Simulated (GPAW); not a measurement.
# graphene, current along armchair, 4 cells wide; one C replaced by B: current against bias, fitted and tested on a withheld row

System: graphene, current along armchair, 4 cells wide; one C replaced by B, 127 C and 1 B in the cell. Cell as run: a = 9.840, b = 12.000, c = 34.087 Å, angles 90.0, 90.0, 90.0°, 128 atoms.

Method: GPAW LCAO, PAW setups; Landauer transmission from Green's functions with principal layers (ASE), zero bias; GPAW LCAO, PAW setups; Landauer transmission from Green's functions with principal layers (ASE), zero bias (GPAW 26.7.0). Settings shared by all rows: szp(dzp) basis, PBE, grid spacing 0.2 Å, smearing width 0.1 eV, energies (-1.5, 1.5, 0.075) eV, broadening 0.001 eV, 5×1×2 SCF mesh, 8 k-points along the leads, period 8.52169 Å, temperature 300 K, repeats 2. The geometry was built from estimated bond lengths and not relaxed, so the numbers describe this model structure. The run had no spin polarisation, so a magnetic state, which chains and small molecules with open shells often have, wasn't tested. The currents use the zero-bias T(E) throughout, which holds only while the bias is small against the distance to the nearest feature.

Current through one cell, from the zero-bias transmission. not self-consistent under bias; the bias window is split evenly.

Results; the value marked ? is withheld:

```
bias (V)  current (μA)
     0.1         1.219
     0.2         2.505
     0.5         7.384
       1         18.52
     1.5             ?
       2         62.87
```

Choose a law, fit it, and give the withheld current (bias = 1.5 V).

**Law.** With a transmission fixed at zero bias and a window split evenly, the current is odd in the bias: the first term is the conductance and the next ones follow the change of the transmission across the window. In symbols, I = c1 V + c3 V³ + c5 V⁵, with current in μA.

**Fit.** Least squares on 5 rows gives c1 = 13.1285, c3 = 5.6851 and c5 = -0.27714.

```
bias (V)  computed    fit  computed − fit
     0.1     1.219  1.319            -0.1
     0.2     2.505  2.671           -0.17
     0.5     7.384  7.266            0.12
       1     18.52  18.54          -0.016
       2     62.87  62.87          6.8e-4
```

In this fit the linear term is a conductance of 0.169 G₀ (G₀ = 77.48 μS).

**Prediction.** At bias = 1.5 V the law predicts 36.78 μA. The computed value is 35.99 μA, 0.79 below the prediction (2.1 % of it). The row lies between fitted rows, so this is an interpolation.

Run time: 42 min on 1 thread of Arm Neoverse V1, shared host (GPAW, transmission, PBE, LCAO, BC127, 128 atoms, k-mesh 5×1×2, basis szp(dzp), transverse mesh 12×1).

[Logs are printed without paths, hosts, clocks, repeated set-up lines and the standing remarks that a program may print on its own settings, such as how far it seeks lower states.]

[Hosts, paths, dates, database ids (printed as entryN), source tags and the programs' standing remarks are cut or masked in the printed files.]
